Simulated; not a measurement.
# B on Ir(100): change of the work function, part 5 of 6

Aim: the work function of Ir(100) at several coverages of B (hollow site), and the dipole that each adsorbate carries.

Plane-wave DFT, PBE, built-in PAW (the session's first sound run).

So far, work function, upper face (eV): step 2 (the clean slab, PBE) 5.56; step 4 (adsorbate added, k-mesh 6×6×1, coverage 0.25 ML, PBE) 5.69; step 5 (the covered slab, k-mesh 6×6×1, coverage 0.5 ML, PBE) 5.52; step 6 (the covered slab, k-mesh 11×11×1, coverage 1 ML, PBE) 3.94; step 8 (the 0.25 ML cell at another level of theory, cutoff 720 eV, functional PBE, PBE JTH) 5.69.

**9. The 0.25 ML cell at another level of theory, cutoff 1116 eV, functional PBE**

This step: plane-wave DFT, PBE, norm-conserving.

The geometry is kept and the functional is PBE; other changes against the main runs: norm-conserving files and cutoff 420 → 1116.

Input file input.yaml:

```yaml
crystal:
  lattice:
    - [5.4305800796, 0.0, 0.0]
    - [0.0, 5.4305800796, 0.0]
    - [0.0, 0.0, 24.9165581171]
  atoms:
    - { symbol: Ir, position: [0.25, 0.25, 0.361205587] }
    - { symbol: Ir, position: [0.0, 0.0, 0.4382627789] }
    - { symbol: Ir, position: [0.25, 0.25, 0.5162819348] }
    - { symbol: Ir, position: [-0.0050193484, -0.0050193484, 0.5937779238] }
    - { symbol: Ir, position: [0.25, 0.75, 0.361205587] }
    - { symbol: Ir, position: [0.0, 0.5, 0.4382627789] }
    - { symbol: Ir, position: [0.25, 0.75, 0.5168616357] }
    - { symbol: Ir, position: [-0.0050193484, 0.5050193484, 0.5937779238] }
    - { symbol: Ir, position: [0.75, 0.25, 0.361205587] }
    - { symbol: Ir, position: [0.5, 0.0, 0.4382627789] }
    - { symbol: Ir, position: [0.75, 0.25, 0.5168616357] }
    - { symbol: Ir, position: [0.5050193484, -0.0050193484, 0.5937779238] }
    - { symbol: Ir, position: [0.75, 0.75, 0.361205587] }
    - { symbol: Ir, position: [0.5, 0.5, 0.4382627789] }
    - { symbol: Ir, position: [0.75, 0.75, 0.5148672213] }
    - { symbol: Ir, position: [0.5050193484, 0.5050193484, 0.5937779238] }
    - { symbol: B, position: [0.25, 0.25, 0.623436858] }
kpoints:
  mp_grid: { grid: [6, 6, 1] }
hamiltonian:
  xc: pbe
  pseudopotentials: { kind: nc }
scf:
  occupations: { method: fermi_dirac, width: 0.1 }
  convergence: { dr2_threshold: 1.0e-08 }
efield:
  axis: 3
  dipole_correction: true
  ramp_position: 0.97
  ramp_width: 0.06
output:
  write_potential: true
  write_density: true
  volumetric_format: npy
```

Command:

```console
dft run input.yaml --threads 4 --pin off --max-ram 12288MiB --backend cpu --events-out ev --progress --plain --runs-dir out
```

Numbers of over 12 decimals in the logs are rounded to 6 here.

The program printed:

```text
[...]
Crystal: 17 atoms, lattice volume = 734.819 Å³
Basis set: ecut = 1116 eV, 62255 PW (Γ)
Bands: 165, of which v1, the nominal top of the filled ones, is band 138 counted from 1 (137 counted from 0)
Symmetry: 8 space group operations
[...]
k-points: 10 of 36
[...]
SCF iter   1: F=—  HF=-57549.273690 eV  |F-HF|=—  |Δ(HF+E_count)|=         —  Δρ=3.19e-2  dr2=1.61e1  ethr=3.10e-3  p=-0.000 e·Å  D=-9.28e-10 V/Å  ΔV_dip=0.00 eV  dr2_dipole=2.46e0  V_vac-E_F(+/−)=6.71/6.71 eV  ⟨swp⟩=10.6  Hψ=8631  notcnv=0  defer=18
[...]
SCF iter   8: F=-57546.819328 eV  HF=-57546.819328 eV  |F-HF|=3.25e-9  |Δ(HF+E_count)|=   9.58e-9  Δρ=4.60e-7  dr2=2.37e-9  ethr=3.64e-12  p=-0.023 e·Å  D=-5.57e-3 V/Å  ΔV_dip=0.14 eV  dr2_dipole=1.31e-10  V_vac-E_F(+/−)=5.68/5.55 eV  ⟨swp⟩=18.4  Hψ=6979  notcnv=0
SCF 1 converged in 8 iterations: F = -57546.819328 eV  dr2 = 2.37e-9
[...]
SCF converged after 8 iterations
Free energy (F): -57546.819328 eV
[...]
Internal energy: -57546.122031 eV  (E = F + TS)
E sigma→0 (E₀):  -57546.470679 eV
Entropy (-TS):   -0.697297 eV (-41.017 meV/atom)
Fermi energy:    4.198209 eV
Dipole field:    D = -0.005583 V/Å  (p = -0.022670 e·Å, saw-weighted, corrected)
Work function:   Φ+ = 5.6842 eV   Φ− = 5.5451 eV
[...]
--- Band table (eV; the first three rows and the last of 10) ---
  k-point 0: bands = [... 134 lower, 4.6359, 4.6654, 4.7723, 4.8758, 4.8758, 4.9047, 4.9118, 5.2083, ... 23 higher]
  k-point 1: bands = [... 134 lower, 4.4487, 4.4718, 4.5610, 4.5707, 4.5981, 4.6323, 4.7493, 4.8379, ... 23 higher]
  k-point 2: bands = [... 134 lower, 3.9746, 4.1672, 4.1704, 4.3458, 4.3949, 4.4232, 4.6314, 4.8950, ... 23 higher]
  k-point 9: bands = [... 134 lower, 2.9622, 2.9847, 3.5954, 3.5954, 3.7157, 3.7770, 3.8503, 3.8503, ... 23 higher]
```

Run time: 3.9 min. Hardware: 4 threads of Arm Neoverse V1, shared host; peak memory 10 GiB; 15 min of CPU time.

Numbers from this step:

```
energy at zero smearing        : -57546.4707 eV
work function, upper face      : 5.684 eV
work function, lower face      : 5.545 eV
dipole along the normal        : -0.02267 e·Å
step between the vacuum levels : 0.1391 eV
```

The work function comes to 5.68 eV, -0.00 eV from the first level.

**10. The 0.25 ML cell at another level of theory, cutoff 420 eV, functional LDA**

This step: plane-wave DFT, LDA, built-in PAW.

The geometry is kept and the functional is LDA.

Changes to input.yaml since step 9:

```diff
@@ -26,4 +26,3 @@
 hamiltonian:
-  xc: pbe
-  pseudopotentials: { kind: nc }
+  xc: lda
 scf:
```

The program printed:

```text
[...]
Crystal: 17 atoms, lattice volume = 734.819 Å³
Basis set: ecut = 420 eV, 14375 PW (Γ)
Bands: 165, of which v1, the nominal top of the filled ones, is band 138 counted from 1 (137 counted from 0)
Symmetry: 8 space group operations
[...]
k-points: 10 of 36
[...]
k-point 0: bands = [... 134 lower, 4.2677, 4.2968, 4.3953, 4.4967, 4.4967, 4.5291, 4.5318, 4.8326, ... 23 higher]
  k-point 1: bands = [... 134 lower, 4.0713, 4.0984, 4.1829, 4.1960, 4.2192, 4.2540, 4.3679, 4.4534, ... 23 higher]
  k-point 2: bands = [... 134 lower, 3.5940, 3.7897, 3.7912, 3.9672, 4.0155, 4.0481, 4.2561, 4.5117, ... 23 higher]
  k-point 9: bands = [... 134 lower, 2.5848, 2.6086, 3.2106, 3.2106, 3.3407, 3.3891, 3.4743, 3.4743, ... 23 higher]
[key lines of the parts left out:]
SCF converged after 11 iterations
Free energy (F): -186752.391821 eV
Fermi energy:    3.818758 eV
Dipole field:    D = -0.004427 V/Å  (p = -0.017977 e·Å, saw-weighted, corrected)
Work function:   Φ+ = 6.0090 eV   Φ− = 5.8987 eV
```

The job ended after 60 s (4 threads; peak memory 2.9 GiB).

The work function comes to 6.01 eV, +0.32 eV from the first level.

**11. Side by side**

Times are for 4 threads of Arm Neoverse V1, shared host. Results by setting:

```
no.  functional  work function, upper face (eV)  dipole along the normal (e·Å)     time  memory (GiB)
  1         pbe                           5.689                       -0.02277  5.4 min           5.2
  2         pbe                           5.684                       -0.02267  3.9 min            10
  3         lda                           6.009                       -0.01798     60 s           2.9
```

**12. A changed input: basis.ecutrho_ratio = 6**

This step: plane-wave DFT, PBE, built-in PAW.

System of this step: BIr4 (B/Ir(100)). The cell holds 5 atoms: 4 Ir and 1 B. Cell: a = 2.715 Å, b = 2.715 Å, c = 24.917 Å, α = 90.0°, β = 90.0°, γ = 90.0°. Vacuum lies along c.

A run with a changed input: it repeats the earlier run at 1 ML with basis.ecutrho_ratio to 6.

input.yaml, the sections that differ from step 10:

```yaml
crystal:
  lattice:
    - [2.7152900398, 0.0, 0.0]
    - [0.0, 2.7152900398, 0.0]
    - [0.0, 0.0, 24.9165581171]
  atoms:
    - { symbol: Ir, position: [0.5, 0.5, 0.361205587] }
    - { symbol: Ir, position: [0.0, 0.0, 0.4382627789] }
    - { symbol: Ir, position: [0.5, 0.5, 0.5172292267] }
    - { symbol: Ir, position: [0.0, 0.0, 0.5917143596] }
    - { symbol: B, position: [0.5, 0.5, 0.638794413] }
kpoints:
  mp_grid: { grid: [11, 11, 1] }
hamiltonian:
  xc: pbe
relax:
  f_tol: 0.02
  max_steps: 60
  constraints: [{ sites: [0, 1] }]
output:
  bader: true
  write_potential: true
  write_density: true
  volumetric_format: npy
basis:
  ecutrho_ratio: 6
# scf, efield: as in step 10
```

The program printed:

```text
[...]
Crystal: 5 atoms, lattice volume = 183.705 Å³
Basis set: ecut = 420 eV, 3671 PW (Γ), exchange–correlation on 48×48×432 points (8 copies of the dense FFT grid, shifted against one another)
Bands: 43, of which v1, the nominal top of the filled ones, is band 36 counted from 1 (35 counted from 0)
Symmetry: 8 space group operations
[...]
k-points: 21 of 121
[...]
SCF iter   1: F=—  HF=-47894.050442 eV  |F-HF|=—  |Δ(HF+E_count)|=         —  Δρ=2.00e-2  dr2=1.28e1  ethr=1.77e-3  p=0.044 e·Å  D=4.38e-2 V/Å  ΔV_dip=-1.09 eV  dr2_dipole=4.48e0  V_vac-E_F(+/−)=4.27/5.36 eV  ⟨swp⟩=7.6  Hψ=4033  notcnv=0
[...]
SCF iter  12: F=-47893.874251 eV  HF=-47893.874251 eV  |F-HF|=7.93e-10  |Δ(HF+E_count)|=   6.64e-9  Δρ=4.73e-7  dr2=1.55e-9  ethr=1.41e-11  p=0.049 e·Å  D=4.82e-2 V/Å  ΔV_dip=-1.20 eV  dr2_dipole=2.01e-11  V_vac-E_F(+/−)=4.36/5.57 eV  ⟨swp⟩=10.0  Hψ=6454  notcnv=0
SCF 1 converged in 12 iterations: F = -47893.874251 eV  dr2 = 1.55e-9
[...]
relax step   1: F+E_penalty+E_count = -47893.87425135 eV  Δ(F+E_penalty+E_count) = +0.000e0 eV  max|allowed force component| = 4.895e0 eV/Å  Δτ_max = 0.0000 Å  (12 SCF iters, accepted)
[...]
SCF iter  12: F=-47894.669420 eV  HF=-47894.669420 eV  |F-HF|=7.28e-12  |Δ(HF+E_count)|=   1.98e-9  Δρ=2.56e-7  dr2=2.24e-10  ethr=1.41e-11  p=0.070 e·Å  D=6.85e-2 V/Å  ΔV_dip=-1.71 eV  dr2_dipole=3.57e-11  V_vac-E_F(+/−)=3.76/5.47 eV  ⟨swp⟩=8.0  Hψ=6163  notcnv=0
SCF 2 converged in 12 iterations: F = -47894.669420 eV  dr2 = 2.24e-10
[...]
relax step   2: F+E_penalty+E_count = -47894.66941954 eV  Δ(F+E_penalty+E_count) = -7.952e-1 eV  max|allowed force component| = 1.845e0 eV/Å  Δτ_max = 0.1946 Å  (12 SCF iters, accepted)
[...]
SCF iter  10: F=-47894.755027 eV  HF=-47894.755027 eV  |F-HF|=4.31e-9  |Δ(HF+E_count)|=   1.07e-8  Δρ=6.05e-7  dr2=8.05e-10  ethr=1.41e-11  p=0.046 e·Å  D=4.52e-2 V/Å  ΔV_dip=-1.13 eV  dr2_dipole=2.44e-13  V_vac-E_F(+/−)=4.33/5.46 eV  ⟨swp⟩=10.1  Hψ=6601  notcnv=0
SCF 3 converged in 10 iterations: F = -47894.755027 eV  dr2 = 8.05e-10
relax step   3: F+E_penalty+E_count = -47894.75502696 eV  Δ(F+E_penalty+E_count) = -8.561e-2 eV  max|allowed force component| = 1.646e0 eV/Å  Δτ_max = 0.1947 Å  (10 SCF iters, accepted)
[...]
relax step   4: F+E_penalty+E_count = -47894.86751848 eV  Δ(F+E_penalty+E_count) = -1.125e-1 eV  max|allowed force component| = 8.523e-2 eV/Å  Δτ_max = 0.0704 Å  (9 SCF iters, accepted)
[...]
relax step   5: F+E_penalty+E_count = -47894.86932318 eV  Δ(F+E_penalty+E_count) = -1.805e-3 eV  max|allowed force component| = 2.974e-2 eV/Å  Δτ_max = 0.0419 Å  (8 SCF iters, accepted)
SCF iter   1: F=—  HF=-47894.869725 eV  |F-HF|=—  |Δ(HF+E_count)|=         —  Δρ=6.31e-4  dr2=1.16e-3  ethr=1.72e-5  p=0.063 e·Å  D=6.20e-2 V/Å  ΔV_dip=-1.55 eV  dr2_dipole=1.83e-4  V_vac-E_F(+/−)=3.93/5.48 eV  ⟨swp⟩=2.2  Hψ=1813  notcnv=0
[...]
SCF iter   7: F=-47894.869526 eV  HF=-47894.869526 eV  |F-HF|=3.86e-9  |Δ(HF+E_count)|=   2.12e-8  Δρ=6.43e-7  dr2=1.66e-9  ethr=1.41e-11  p=0.063 e·Å  D=6.18e-2 V/Å  ΔV_dip=-1.54 eV  dr2_dipole=1.32e-10  V_vac-E_F(+/−)=3.94/5.48 eV  ⟨swp⟩=10.7  Hψ=6674  notcnv=0
SCF 6 converged in 7 iterations: F = -47894.869526 eV  dr2 = 1.66e-9
relax step   6: F+E_penalty+E_count = -47894.86952588 eV  Δ(F+E_penalty+E_count) = -2.027e-4 eV  max|allowed force component| = 2.270e-3 eV/Å  Δτ_max = 0.0107 Å  (7 SCF iters, accepted)
[...]
SCF converged after 7 iterations
Free energy (F): -47894.869526 eV
[...]
Internal energy: -47894.722437 eV  (E = F + TS)
E sigma→0 (E₀):  -47894.795981 eV
Entropy (-TS):   -0.147089 eV (-29.418 meV/atom)
Fermi energy:    5.313472 eV
Dipole field:    D = 0.061810 V/Å  (p = 0.062750 e·Å, saw-weighted, corrected)
Work function:   Φ+ = 3.9397 eV   Φ− = 5.4798 eV
[...]
--- Forces (eV/Å), atoms counted from 1 ---
  atom   1  Ir     0.00000000    -0.00000000     0.60209639
  atom   2  Ir    -0.00000000     0.00000000    -0.60389474
  atom   3  Ir     0.00000000    -0.00000000     0.00226958
  atom   4  Ir    -0.00000000     0.00000000    -0.00067802
  atom   5  B      0.00000000    -0.00000000     0.00022681
  max |Σ_I F_I| component: 2.00e-5 eV/Å
--- Band table (eV; the first three rows and the last of 21) ---
  k-point 0: bands = [... 32 lower, 3.8211, 4.2870, 4.2870, 4.4999, 5.6510, 6.1318, 6.1318, 6.2025, ... 3 higher]
  k-point 1: bands = [... 32 lower, 3.7127, 3.9854, 4.6112, 4.7858, 5.2328, 5.3319, 6.0822, 6.3362, ... 3 higher]
  k-point 2: bands = [... 32 lower, 3.5463, 3.7656, 4.2187, 4.7035, 5.0175, 5.8240, 5.8746, 6.4089, ... 3 higher]
  k-point 20: bands = [... 32 lower, 5.6648, 6.0535, 6.2280, 6.2463, 6.7297, 7.0916, 7.4207, 9.1403, ... 3 higher]
--- Relaxed structure (6 steps of the walk, 6 accepted, 0 SCFs on fresh bases) ---
  F+E_penalty+E_count = -47894.86952588 eV   max|allowed force component| = 2.270e-3 eV/Å
  atoms:
    - { symbol: Ir, position: [0.500000, 0.500000, 0.361205587] }
    - { symbol: Ir, position: [0.0, 0.0, 0.4382627789] }
    - { symbol: Ir, position: [0.500000, 0.500000, 0.514051] }
    - { symbol: Ir, position: [1.9778574733039466e-17, 0, 0.602808] }
    - { symbol: B, position: [0.500000, 0.500000, 0.634134] }
--- Bader charges: 5 sites ---
  site symbol  charge [e]  shift [e]
     0     Ir     -0.0687     0.0000
     1     Ir      0.1075     0.0001
     2     Ir     -0.0437     0.0000
     3     Ir     -0.3526     0.0073
     4      B      0.3575     0.0073
  estimated error of the sums over rays = 3.1e-4 e
```

Run time: 45 s. Hardware: 4 threads; peak memory 0.56 GiB.

Relaxation path:

```
step  energy less that of the first step (eV)  largest force component (eV/Å)
   1                                   0.0000                          4.8954
   2                                  -0.7952                          1.8450
   3                                  -0.8808                          1.6463
   4                                  -0.9933                          0.0852
   5                                  -0.9951                          0.0297
   6                                  -0.9953                          0.0023
```

Forces are held to the 8 operations that the run works with; a distortion that breaks them can't arise in this run.

The atoms that moved most (Å):

```
atom     dx     dy      dz  length
 Ir4  0.000  0.000   0.276   0.276
  B5  0.000  0.000  -0.116   0.116
 Ir3  0.000  0.000  -0.079   0.079
```

Final coordinates:

```xyz
5
Lattice="2.7153 0.0000 0.0000 0.0000 2.7153 0.0000 0.0000 0.0000 24.9166" Properties=species:S:1:pos:R:3
Ir    1.3576    1.3576    9.0000
Ir    0.0000    0.0000   10.9200
Ir    1.3576    1.3576   12.8084
Ir    0.0000    0.0000   15.0199
B     1.3576    1.3576   15.8004
```

This step gave:

```yaml
energy_at_zero_smearing: -47894.7960 eV
work_function_upper_face: 3.940 eV
work_function_lower_face: 5.480 eV
dipole_along_the_normal: 0.06275 e·Å
step_between_the_vacuum_levels: -1.540 eV
```

```
                      quantity  this run  earlier run  difference
work function, upper face (eV)     3.940        3.940      1.5e-5
work function, lower face (eV)     5.480        5.480     -2.6e-5
 dipole along the normal (e·Å)   0.06275      0.06275     -1.7e-6
```

Nothing in the table moves by 0.01 in its unit (for the dipole 0.5 % and 5e-5 e·Å).

[end of part 5 of 6]

[Logs are printed without paths, hosts, clocks, repeated set-up lines and the standing remarks that a program may print on its own settings, such as how far it seeks lower states.]

[Hosts, paths, dates, database ids (printed as entryN), source tags and the programs' standing remarks are cut or masked in the printed files.]

[Maps of the electrostatic potential energy from the program leave out the sawtooth potential of an applied field or a dipole correction, so their vacuum need not be flat; planar profiles and work functions include it.]
